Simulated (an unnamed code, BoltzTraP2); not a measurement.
# PtBr2 (invented, rutile type): deformation potentials from strained cells

What does a small strain do to the gap and valleys of PtBr2 (invented, rutile type)? The cell was relaxed beforehand at this level; its volume lies 1.6 % over that of the starting entry.

Main program and level: unnamed code; DFT LDA, scalar-relativistic, plane waves, PAW.

### Step 1. The structure

The structure is tetragonal, space group P4_2/mnm (No. 136). Conventional cell: a = 6.758 Å, b = 6.758 Å, c = 3.592 Å, α = 90.00°, β = 90.00°, γ = 90.00°. Nearest to Pt lie 6 Br at 2.43 to 3.14 Å. Nearest to Br lie 3 Pt at 2.43 to 3.14 Å. Farther neighbours and most contacts between anions are not listed.

### Step 2. Tight relaxation

The runs that follow take small differences, which need a base closer to rest than an ordinary relaxation gives.

The input, input.yaml:

```yaml
crystal:
  lattice:
    - [6.7576699589, 0.0, 0.0]
    - [0.0, 6.7576699589, 0.0]
    - [0.0, 0.0, 3.5923716618]
  atoms:
    - { symbol: Pt, position: [0.0, 0.0, 0.0] }
    - { symbol: Pt, position: [0.5, 0.5, 0.5] }
    - { symbol: Br, position: [0.3284587722, 0.3284587722, 0.0] }
    - { symbol: Br, position: [0.6715412278, 0.6715412278, 0.0] }
    - { symbol: Br, position: [0.8284587722, 0.1715412278, 0.5] }
    - { symbol: Br, position: [0.1715412278, 0.8284587722, 0.5] }
kpoints:
  mp_grid: { grid: [4, 4, 8] }
hamiltonian:
  xc: lda
scf:
  occupations: { method: fixed }
output:
  forces: true
  stress: true
  eigenvalues: true
relax:
  adjacent_minimum: "off"
  f_tol: 0.001
  max_steps: 60
  cell: { stress_tol: 0.01 }
```

Command:

```sh
> dft run input.yaml --threads 4 --pin off --max-ram 9216MiB --backend cpu --events-out ev --progress --plain --runs-dir out
```

Numbers of over 12 decimals in the logs are rounded to 6 here.

Output:

```text
Engine: dft, x86_64-unknown-linux-gnu
Pseudopotentials: kind: paw
Pseudopotential: Pt, paw, valence charge 18, recommended cutoff 420 eV (normal), Pt.paw
Pseudopotential: Br, paw, valence charge 7, recommended cutoff 420 eV (normal), Br.paw
Functional definition: SPW92
  exchange = slater_x
  correlation = pw_c
Crystal: 6 atoms, lattice volume = 164.050 Å³
Basis set: ecut = 420 eV, 3157 PW (Γ)
[...]
cell:  # Å, volume = 164.1118 Å³
    - [6.759102, 0, 0.0]
    - [0.0, 6.759102, 0.0]
    - [0.0, 0.0, 3.592210]
  atoms:
    - { symbol: Pt, position: [0, 0, 0.0] }
    - { symbol: Pt, position: [0.500000, 0.500000, 0.500000] }
    - { symbol: Br, position: [0.328514, 0.328514, 0.0] }
    - { symbol: Br, position: [0.671486, 0.671486, 0.0] }
    - { symbol: Br, position: [0.828514, 0.171486, 0.500000] }
    - { symbol: Br, position: [0.171486, 0.828514, 0.500000] }
[key lines of the parts left out:]
SCF converged after 6 iterations
Free energy (F): -35266.032792 eV
Fermi energy:    6.095450 eV
P = ⅓ Tr σ = -0.0004 GPa (-0.004 kbar)
```

It took 6.4 s on 4 threads of Intel Xeon Platinum 8488C (Sapphire Rapids), shared host; peak memory 0.58 GiB; 24 s of CPU time.

Little changed from the start: no atom moved by 0.005 Å and no cell edge by 0.1 %.

This step gave:

* free energy: -35266.0328 eV
* pressure: -3.54e-4 GPa
* energy per atom: -5877.6721 eV
* volume per atom: 27.35 Å³
* VBM k: 0, 0.25, 0
* CBM k: 0, 0, 0.25
* gap on the ground-state mesh: 0.9450 eV
* direct gap on the ground-state mesh: 1.146 eV

### Step 3. Effective masses

Central differences along 13 directions give the curvature at each extremum. Two step lengths are used, which the caption names.

The input, input.yaml:

```yaml
crystal:
  lattice:
    - [6.7591016295, 0.0, 0.0]
    - [0.0, 6.7591016295, 0.0]
    - [0.0, 0.0, 3.5922104408]
  atoms:
    - { symbol: Pt, position: [0.0, 0.0, 0.0] }
    - { symbol: Pt, position: [0.5, 0.5, 0.5] }
    - { symbol: Br, position: [0.3285139095, 0.3285139095, 0.0] }
    - { symbol: Br, position: [0.6714860905, 0.6714860905, 0.0] }
    - { symbol: Br, position: [0.8285139095, 0.1714860905, 0.5] }
    - { symbol: Br, position: [0.1714860905, 0.8285139095, 0.5] }
kpoints:
  mp_grid: { grid: [4, 4, 8] }
hamiltonian:
  xc: lda
scf:
  occupations: { method: gaussian, width: 0.01 }
  n_extra_bands: 12
output:
  eigenvalues: true
  eigenstates:
    kpoints:
      - [0.0, 0.0, 0.251409873]
      - [0.008605955, 0.0, 0.251409873]
      - [0.0, 0.008605955, 0.251409873]
      - [0.0, 0.0, 0.255983618]
      - [0.006085329, 0.006085329, 0.251409873]
      - [0.006085329, -0.006085329, 0.251409873]
      - [0.006085329, 0.0, 0.254643999]
      - [0.006085329, 0.0, 0.248175748]
      [... 151 more points cut here ...]
checkpoint:
  read: start.run
  write: ck
  compress: false
  write_wavefunctions: false
  write_every: 100000
```

Output:

```text
[...]
Crystal: 6 atoms, lattice volume = 164.112 Å³
Basis set: ecut = 420 eV, 3157 PW (Γ)
Bands: 44, of which v1, the nominal top of the filled ones, is band 32 counted from 1 (31 counted from 0)
Symmetry: 16 space group operations
[...]
k-points: 30 of 128
[...]
--- Band table (eV; the first three rows and the last of 30) ---
  k-point 0: bands = [... 28 lower, 4.6935, 5.8056, 5.8768, 5.8977, 7.9510, 7.9510, 9.3637, 11.5416, ... 8 higher]
  k-point 1: bands = [... 28 lower, 5.0345, 5.6932, 5.7119, 6.0258, 7.4361, 7.4361, 9.8591, 11.8640, ... 8 higher]
  k-point 2: bands = [... 28 lower, 5.2815, 5.4295, 5.4416, 5.8947, 7.0404, 7.0404, 10.4585, 11.5249, ... 8 higher]
  k-point 29: bands = [... 28 lower, 5.4314, 5.4314, 5.7709, 5.7709, 7.4408, 7.4408, 9.8152, 9.8152, ... 8 higher]
[key lines of the parts left out:]
SCF converged after 3 iterations
Free energy (F): -35266.032792 eV
Fermi energy:    6.567927 eV
```

The job ended after 8.9 s (4 threads; peak memory 0.85 GiB).

Numbers from this step:

- gap: 0.9189 eV
- least direct gap at the extrema: 1.15 eV

Principal masses from central differences at 0.008 and 0.03 1/Å; none where several bands meet, where no mass tensor could be fitted or where the gap at the point is too small for a parabola. Band extrema:

```
      band          point      k1      k2      k3  valleys in the zone  degeneracy  E - E_VBM (eV)  direct gap there (eV)  m1 (m_e)  m2 (m_e)  m3 (m_e)  DOS mass of one valley (m_e)  conductivity mass (m_e)  non-parabolicity (1/eV)
conduction       Γ-Z 0.50       0       0  0.2514                    2           2          0.9189                   1.15         -         -         -                             -                        -                        -
   valence  (0.06,0.31,0)  0.0634  0.3055       0                    8           1               0                   1.79     0.484      1.84      28.5                          2.94                     1.14                        -
   valence              M    -0.5    -0.5       0                    1           2         -0.1743                  1.988         -         -         -                             -                        -                        -
```

The refined gap is 0.919 eV, 26 meV under the value on the ground-state mesh, which misses an extremum. Spin–orbit coupling is left out, and with these heavy atoms it can move the edges and change the masses.

### Step 4. Strained cell: uniform, +0.5 %

Uniform scaling of the cell gives the volume potentials and the stiffness against it.

The cell differs from the one that the last finished run ended in (a 6.759 → 6.793 Å, b 6.759 → 6.793 Å, c 3.592 → 3.610 Å).

The input, input.yaml:

```yaml
crystal:
  lattice:
    - [6.7928971376, 0.0, 0.0]
    - [0.0, 6.7928971376, 0.0]
    - [0.0, 0.0, 3.610171493]
  atoms:
    - { symbol: Pt, position: [0.0, 0.0, 0.0] }
    - { symbol: Pt, position: [0.5, 0.5, 0.5] }
    - { symbol: Br, position: [0.3285139095, 0.3285139095, 0.0] }
    - { symbol: Br, position: [0.6714860905, 0.6714860905, 0.0] }
    - { symbol: Br, position: [0.8285139095, 0.1714860905, 0.5] }
    - { symbol: Br, position: [0.1714860905, 0.8285139095, 0.5] }
kpoints:
  mp_grid: { grid: [4, 4, 6] }
hamiltonian:
  xc: lda
scf:
  occupations: { method: gaussian, width: 0.01 }
  n_extra_bands: 9
output:
  forces: true
  stress: true
  eigenvalues: true
  eigenstates:
    kpoints:
      - [0.0, 0.0, -0.251409873]
      - [-0.063367402, -0.305482022, 0.0]
      - [-0.063367402, 0.305482022, 0.0]
      - [-0.305482022, -0.063367402, 0.0]
      - [0.305482022, -0.063367402, 0.0]
  write_potential: true
  volumetric_format: npy
relax:
  adjacent_minimum: "off"
  f_tol: 0.002
  max_steps: 30
```

Output:

```text
[...]
F+E_penalty+E_count = -35266.02767235 eV   max|allowed force component| = 4.944e-4 eV/Å
  atoms:
    - { symbol: Pt, position: [2.7665423567793207e-19, 0, 0.0] }
    - { symbol: Pt, position: [0.5, 0.5, 0.5] }
    - { symbol: Br, position: [0.330153, 0.330153, 0.0] }
    - { symbol: Br, position: [0.669847, 0.669847, 0.0] }
    - { symbol: Br, position: [0.830153, 0.169847, 0.5] }
    - { symbol: Br, position: [0.169847, 0.830153, 0.5] }
[key lines of the parts left out:]
SCF converged after 2 iterations
Free energy (F): -35266.027672 eV
Fermi energy:    6.409136 eV
P = ⅓ Tr σ = -0.4014 GPa (-4.014 kbar)
```

The job ended after 6.6 s (4 threads; peak memory 0.59 GiB).

The steps of the relaxation:

```
step  energy less that of the first step (eV)  largest force component (eV/Å)
   1                                   0.0000                          0.1180
   2                                  -0.0048                          0.0401
   3                                  -0.0053                          0.0005
   4                                  -0.0053                          0.0005
```

The run keeps the 16 symmetry operations that it works with, so distortions that break them were not tested.

The atoms that moved most (Å):

```csv
atom,dx,dy,dz,length
Br4,-0.011,-0.011,0.000,0.016
Br5,0.011,-0.011,0.000,0.016
Br6,-0.011,0.011,0.000,0.016
Br3,0.011,0.011,0.000,0.016
```

Final coordinates:

```cif
data_structure
_symmetry_space_group_name_H-M 'P 1'
_symmetry_Int_Tables_number 1
_cell_length_a 6.7929
_cell_length_b 6.7929
_cell_length_c 3.6102
_cell_angle_alpha 90.000
_cell_angle_beta 90.000
_cell_angle_gamma 90.000
_cell_volume 166.59
loop_
_atom_site_label
_atom_site_type_symbol
_atom_site_fract_x
_atom_site_fract_y
_atom_site_fract_z
_atom_site_occupancy
Pt1 Pt 0.00000 0.00000 0.00000 1
Pt2 Pt 0.50000 0.50000 0.50000 1
Br3 Br 0.33015 0.33015 0.00000 1
Br4 Br 0.66985 0.66985 0.00000 1
Br5 Br 0.83015 0.16985 0.50000 1
Br6 Br 0.16985 0.83015 0.50000 1
```

A gap read on the k-mesh alone can miss the band edges.

From the run's Fermi level; bands 1 to 32 are filled. Levels at the listed points:

```csv
k1,k2,k3,band 30 (eV),band 31 (eV),band 32 (eV),band 33 (eV),band 34 (eV),band 35 (eV)
0,0,-0.2514,-1.171,-1.17,-0.7559,0.4439,0.4439,3.873
-0.0634,-0.3055,0,-0.7858,-0.7265,-0.5216,1.325,1.338,3.066
-0.0634,0.3055,0,-0.7858,-0.7265,-0.5216,1.325,1.338,3.066
-0.3055,-0.0634,0,-0.7858,-0.7265,-0.5216,1.325,1.338,3.066
0.3055,-0.0634,0,-0.7858,-0.7265,-0.5216,1.325,1.338,3.066
```

The pressure is -0.40 GPa.

### Step 5. Strained cell: uniform, -0.5 %

The same strain reversed: the difference of the two runs gives the linear term.

The cell differs from the one that the last finished run ended in (a 6.793 → 6.725 Å, b 6.793 → 6.725 Å, c 3.610 → 3.574 Å).

input.yaml: that of step 4 with these lines changed.

```diff
@@ -2,5 +2,5 @@
   lattice:
-    - [6.7928971376, 0.0, 0.0]
-    - [0.0, 6.7928971376, 0.0]
-    - [0.0, 0.0, 3.610171493]
+    - [6.7253061213, 0.0, 0.0]
+    - [0.0, 6.7253061213, 0.0]
+    - [0.0, 0.0, 3.5742493886]
   atoms:
```

Output:

```text
[...]
Crystal: 6 atoms, lattice volume = 161.662 Å³
Basis set: ecut = 420 eV, 3139 PW (Γ)
Bands: 41, of which v1, the nominal top of the filled ones, is band 32 counted from 1 (31 counted from 0)
Symmetry: 16 space group operations
[...]
k-points: 24 of 96
[...]
F+E_penalty+E_count = -35266.02749591 eV   max|allowed force component| = 4.786e-4 eV/Å
  atoms:
    - { symbol: Pt, position: [-1.7195980323559216e-19, 0, 0.0] }
    - { symbol: Pt, position: [0.5, 0.5, 0.5] }
    - { symbol: Br, position: [0.326802, 0.326802, 0.0] }
    - { symbol: Br, position: [0.673198, 0.673198, 0.0] }
    - { symbol: Br, position: [0.826802, 0.173198, 0.5] }
    - { symbol: Br, position: [0.173198, 0.826802, 0.5] }
[key lines of the parts left out:]
SCF converged after 5 iterations
Free energy (F): -35266.027496 eV
Fermi energy:    6.843474 eV
P = ⅓ Tr σ = 0.4296 GPa (4.296 kbar)
```

Elapsed: 5.5 s, on 4 threads; peak memory 0.58 GiB.

Step by step:

```
step  energy less that of the first step (eV)  largest force component (eV/Å)
   1                                   0.0000                          0.1266
   2                                  -0.0054                          0.0294
   3                                  -0.0057                          0.0005
```

Forces are held to the 16 operations that the run works with; a distortion that breaks them can't arise in this run.

The atoms that moved most (Å):

```
atom      dx      dy     dz  length
 Br3  -0.012  -0.012  0.000   0.016
 Br5  -0.012   0.012  0.000   0.016
 Br6   0.012  -0.012  0.000   0.016
 Br4   0.012   0.012  0.000   0.016
```

The relaxed structure:

```xyz
6
Lattice="6.7253 0.0000 0.0000 0.0000 6.7253 0.0000 0.0000 0.0000 3.5742" Properties=species:S:1:pos:R:3 pbc="T T T"
Pt    0.0000    0.0000    0.0000
Pt    3.3627    3.3627    1.7871
Br    2.1978    2.1978    0.0000
Br    4.5275    4.5275    0.0000
Br    5.5605    1.1648    1.7871
Br    1.1648    5.5605    1.7871
```

From the run's Fermi level; bands 1 to 32 are filled. Levels at the listed points:

```csv
k1,k2,k3,band 30 (eV),band 31 (eV),band 32 (eV),band 33 (eV),band 34 (eV),band 35 (eV)
0,0,-0.2514,-1.229,-1.19,-0.7091,0.386,0.386,3.783
-0.0634,-0.3055,0,-0.8612,-0.8049,-0.4805,1.247,1.264,3.045
-0.0634,0.3055,0,-0.8612,-0.8049,-0.4805,1.247,1.264,3.045
-0.3055,-0.0634,0,-0.8612,-0.8049,-0.4805,1.247,1.264,3.045
0.3055,-0.0634,0,-0.8612,-0.8049,-0.4805,1.247,1.264,3.045
```

The pressure is 0.43 GPa.

### Step 6. Strained cell: along x, +0.5 %

A stretch along x gives the potentials and stresses for that axis.

The cell differs from the one that the last finished run ended in (a 6.725 → 6.793 Å, b 6.725 → 6.759 Å, c 3.574 → 3.592 Å).

input.yaml: that of step 5 with these lines changed.

```diff
@@ -2,5 +2,5 @@
   lattice:
-    - [6.7253061213, 0.0, 0.0]
-    - [0.0, 6.7253061213, 0.0]
-    - [0.0, 0.0, 3.5742493886]
+    - [6.7928971376, 0.0, 0.0]
+    - [0.0, 6.7591016295, 0.0]
+    - [0.0, 0.0, 3.5922104408]
   atoms:
```

Output:

```text
[...]
Crystal: 6 atoms, lattice volume = 164.932 Å³
Basis set: ecut = 420 eV, 3177 PW (Γ)
Bands: 41, of which v1, the nominal top of the filled ones, is band 32 counted from 1 (31 counted from 0)
Symmetry: 8 space group operations
[...]
k-points: 36 of 96
[...]
--- Relaxed structure (5 steps of the walk, 5 accepted, 0 SCFs on fresh bases) ---
  F+E_penalty+E_count = -35266.03054504 eV   max|allowed force component| = 1.510e-4 eV/Å
  atoms:
    - { symbol: Pt, position: [0, 0, 0.0] }
    - { symbol: Pt, position: [0.5, 0.5, 0.5] }
    - { symbol: Br, position: [0.329770, 0.328194, 0.0] }
    - { symbol: Br, position: [0.670230, 0.671806, 0.0] }
    - { symbol: Br, position: [0.829770, 0.171806, 0.5] }
    - { symbol: Br, position: [0.170230, 0.828194, 0.5] }
[key lines of the parts left out:]
SCF converged after 6 iterations
Free energy (F): -35266.030545 eV
Fermi energy:    6.551677 eV
P = ⅓ Tr σ = -0.0755 GPa (-0.755 kbar)
```

Wall time 12 s (4 threads); peak memory 0.62 GiB.

Relaxation path:

```
step  energy less that of the first step (eV)  largest force component (eV/Å)
   1                                   0.0000                          0.0354
   2                                  -0.0004                          0.0109
   3                                  -0.0004                          0.0008
   4                                  -0.0005                          0.0009
   5                                  -0.0005                          0.0002
```

The run keeps the 8 symmetry operations that it works with, so distortions that break them were not tested.

Final coordinates:

```
Pt Br
1.0
     6.79290    0.00000    0.00000
     0.00000    6.75910    0.00000
     0.00000    0.00000    3.59221
Pt Br
2 4
Direct
  0.00000 0.00000 0.00000
  0.50000 0.50000 0.50000
  0.32977 0.32819 0.00000
  0.67023 0.67181 0.00000
  0.82977 0.17181 0.50000
  0.17023 0.82819 0.50000
```

From the run's Fermi level; bands 1 to 32 are filled. Levels at the listed points:

| k1 | k2 | k3 | band 30 (eV) | band 31 (eV) | band 32 (eV) | band 33 (eV) | band 34 (eV) | band 35 (eV) |
| --- | --- | --- | --- | --- | --- | --- | --- | --- |
| 0 | 0 | -0.2514 | -1.19 | -1.174 | -0.7416 | 0.4283 | 0.429 | 3.853 |
| -0.0634 | -0.3055 | 0 | -0.808 | -0.7473 | -0.5166 | 1.302 | 1.316 | 3.067 |
| -0.0634 | 0.3055 | 0 | -0.808 | -0.7473 | -0.5166 | 1.302 | 1.316 | 3.067 |
| -0.3055 | -0.0634 | 0 | -0.809 | -0.7487 | -0.5178 | 1.302 | 1.317 | 3.064 |
| 0.3055 | -0.0634 | 0 | -0.809 | -0.7487 | -0.5178 | 1.302 | 1.317 | 3.064 |

From the first step to the last the energy fell by 0.000 eV, and the largest move was 0.009 Å (Br5 and 3 other atoms alike).

### Step 7. Strained cell: along x, -0.5 %

The same strain reversed: the difference of the two runs gives the linear term.

The cell differs from the one that the last finished run ended in (a 6.793 → 6.725 Å).

input.yaml: that of step 6 with these lines changed.

```diff
@@ -2,3 +2,3 @@
   lattice:
-    - [6.7928971376, 0.0, 0.0]
+    - [6.7253061213, 0.0, 0.0]
     - [0.0, 6.7591016295, 0.0]
```

Output:

```text
[...]
Crystal: 6 atoms, lattice volume = 163.291 Å³
Basis set: ecut = 420 eV, 3141 PW (Γ)
Bands: 41, of which v1, the nominal top of the filled ones, is band 32 counted from 1 (31 counted from 0)
Symmetry: 8 space group operations
[...]
k-points: 36 of 96
[...]
F+E_penalty+E_count = -35266.03060328 eV   max|allowed force component| = 4.412e-5 eV/Å
  atoms:
    - { symbol: Pt, position: [0, 0, 0.0] }
    - { symbol: Pt, position: [0.5, 0.5, 0.500000] }
    - { symbol: Br, position: [0.327159, 0.328873, 0.0] }
    - { symbol: Br, position: [0.672841, 0.671127, 0.0] }
    - { symbol: Br, position: [0.827159, 0.171127, 0.500000] }
    - { symbol: Br, position: [0.172841, 0.828873, 0.500000] }
[key lines of the parts left out:]
SCF converged after 6 iterations
Free energy (F): -35266.030603 eV
Fermi energy:    6.696701 eV
P = ⅓ Tr σ = 0.0843 GPa (0.843 kbar)
```

Wall time 12 s (4 threads); peak memory 0.64 GiB; 44 s of CPU time.

Step by step:

```csv
step,energy less that of the first step (eV),largest force component (eV/Å)
1,0.0000,0.0371
2,-0.0005,0.0106
3,-0.0005,0.0009
4,-0.0005,0.0010
5,-0.0005,0.0000
```

The run keeps the 8 symmetry operations that it works with, so distortions that break them were not tested.

The relaxed structure:

```xyz
6
Lattice="6.7253 0.0000 0.0000 0.0000 6.7591 0.0000 0.0000 0.0000 3.5922" Properties=species:S:1:pos:R:3 pbc="T T T"
Pt    0.0000    0.0000    0.0000
Pt    3.3627    3.3796    1.7961
Br    2.2002    2.2229    0.0000
Br    4.5251    4.5362    0.0000
Br    5.5629    1.1567    1.7961
Br    1.1624    5.6024    1.7961
```

From the run's Fermi level; bands 1 to 32 are filled. Levels at the listed points:

| k1 | k2 | k3 | band 30 (eV) | band 31 (eV) | band 32 (eV) | band 33 (eV) | band 34 (eV) | band 35 (eV) |
| --- | --- | --- | --- | --- | --- | --- | --- | --- |
| 0 | 0 | -0.2514 | -1.21 | -1.183 | -0.7252 | 0.403 | 0.4038 | 3.809 |
| -0.0634 | -0.3055 | 0 | -0.8369 | -0.7818 | -0.4874 | 1.272 | 1.289 | 3.047 |
| -0.0634 | 0.3055 | 0 | -0.8369 | -0.7818 | -0.4874 | 1.272 | 1.289 | 3.047 |
| -0.3055 | -0.0634 | 0 | -0.8359 | -0.7799 | -0.4866 | 1.272 | 1.288 | 3.05 |
| 0.3055 | -0.0634 | 0 | -0.8359 | -0.7799 | -0.4866 | 1.272 | 1.288 | 3.05 |

From the first step to the last the energy fell by 0.001 eV, and the largest move was 0.009 Å (Br6 and 3 other atoms alike).

(Continued in part 2 of 2.)

[Launcher and loader lines and one remark on files are left out of these logs.]

[Logs are printed without paths, hosts, clocks, repeated set-up lines and the standing remarks that a program may print on its own settings, such as how far it seeks lower states.]

[Hosts, paths, dates, database ids (printed as entryN), source tags and the programs' standing remarks are cut or masked in the printed files.]
